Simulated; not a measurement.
# Calculated records

## Simulated STM of Ni(110)-(1x3)-Cu surface alloy

The cell holds 15 atoms: 14 Ni and 1 Cu. Its edges and angles: a = 10.560 Å, b = 2.489 Å, c = 22.406 Å, α = 90.0°, β = 90.0°, γ = 90.0°. Vacuum lies along c.

```
method                                                                : plane-wave DFT, PBE, built-in PAW; Tersoff-Hamann images (and 2 further levels or steps)
program                                                               : unnamed code
settings of one run                                                   : cutoff 420 eV, 6×24×1 k-mesh, Fermi-Dirac occupations, smearing width 0.05 eV, collinear spin, surface Ni(110)-(1x3)-Cu surface alloy, biases (-0.3, -1, -2, 0.3, 1, 2) V, heights (2.5, 4) Å, PAW set soft 2, starting moments on Ni, summing to 9.8 μB
cost                                                                  : 6 runs, 1.9 h in all on 8 threads of Arm Neoverse V2, shared host (the runs of this entry)
notes                                                                 : The run is spin-polarised, with a total moment of 9.79 μB a cell (absolute 11.12). The program’s warnings: moment headroom below auto and xc potential rough in thin density. The in-plane cell was held at the value typed in, not relaxed.
work function                                                         : 4.57 eV
filled states, sample bias -0.3 V, setpoint the mean density at 2.5 Å : corrugation 0.39 Å, highest over Ni
filled states, sample bias -0.3 V, setpoint the mean density at 4 Å   : corrugation 0.16 Å, highest over Ni
filled states, sample bias -1 V, setpoint the mean density at 2.5 Å   : corrugation 0.36 Å, highest over Cu
filled states, sample bias -1 V, setpoint the mean density at 4 Å     : corrugation 0.13 Å, highest over Cu
filled states, sample bias -2 V, setpoint the mean density at 2.5 Å   : corrugation 0.34 Å, highest over Cu
filled states, sample bias -2 V, setpoint the mean density at 4 Å     : corrugation 0.15 Å, highest over Cu
empty states, sample bias +0.3 V, setpoint the mean density at 2.5 Å  : corrugation 0.39 Å, highest over Ni
empty states, sample bias +0.3 V, setpoint the mean density at 4 Å    : corrugation 0.15 Å, highest over Ni
empty states, sample bias +1 V, setpoint the mean density at 2.5 Å    : corrugation 0.33 Å, highest over Ni
empty states, sample bias +1 V, setpoint the mean density at 4 Å      : corrugation 0.13 Å, highest over Ni
empty states, sample bias +2 V, setpoint the mean density at 2.5 Å    : corrugation 0.38 Å, highest over Cu
empty states, sample bias +2 V, setpoint the mean density at 4 Å      : corrugation 0.17 Å, highest over Cu
```

The bright spots lie over Ni or, by bias and height, over Cu in the filled states and over Ni or, by bias and height, over Cu in the empty states, with corrugations from 0.13 to 0.39 Å. Between 3 and 5 Å the density falls as exp(−2κz) with κ from 0.93 to 1.22 Å⁻¹, so the current drops by a factor of 6.5 to 12 per ångström.

[Logs are printed without paths, hosts, clocks, repeated set-up lines and the standing remarks that a program may print on its own settings, such as how far it seeks lower states.]

[Hosts, paths, dates, database ids (printed as entryN), source tags and the programs' standing remarks are cut or masked in the printed files.]
